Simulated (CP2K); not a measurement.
Two runs for the N K edge of pyrrole monohydrate. Run A: CP2K XAS_TDP, all-electron GAPW, PBEh(45%), aug-cc-pVDZ, TDA, no relativity. Run B differs in one setting.

First lines with a strength over 0.0015. A:

| atom | energy (eV) | states | strength, one atom |
| --- | --- | --- | --- |
| N4 (bonded to 2 C and H, gives 1 H bond) | 397.94 | 1 | 0.0359 |
|  | 398.92 | 1 | 0.0035 |
|  | 401.45 | 1 | 0.0057 |
|  | 402.22 | 1 | 0.0047 |
|  | 402.46 | 1 | 0.0055 |

B:

| atom | energy (eV) | states | strength, one atom |
| --- | --- | --- | --- |
| N4 (bonded to 2 C and H, gives 1 H bond) | 402.70 | 1 | 0.0355 |
|  | 403.68 | 1 | 0.0034 |
|  | 406.21 | 1 | 0.0056 |
|  | 406.99 | 1 | 0.0046 |
|  | 407.22 | 1 | 0.0054 |

Q: Which was it: the functional, the basis, GW2X switched on, scalar relativity switched on?

GW2X switched on. GW2X shifts an atom's lines together and keeps their spacings. Against PBEh(45%) in aug-cc-pVDZ, the leading line moves by +4.76 eV, to 402.70 eV.

Run times and hardware (CP2K, core-level spectrum, PBEh(45%), all-electron, C4H7NO, 13 atoms, basis aug-cc-pVDZ): 2 runs, 27 to 85 s each, on 2 threads of Arm Neoverse V2, shared host.

[Hosts, paths, dates, database ids (printed as entryN), source tags and the programs' standing remarks are cut or masked in the printed files.]
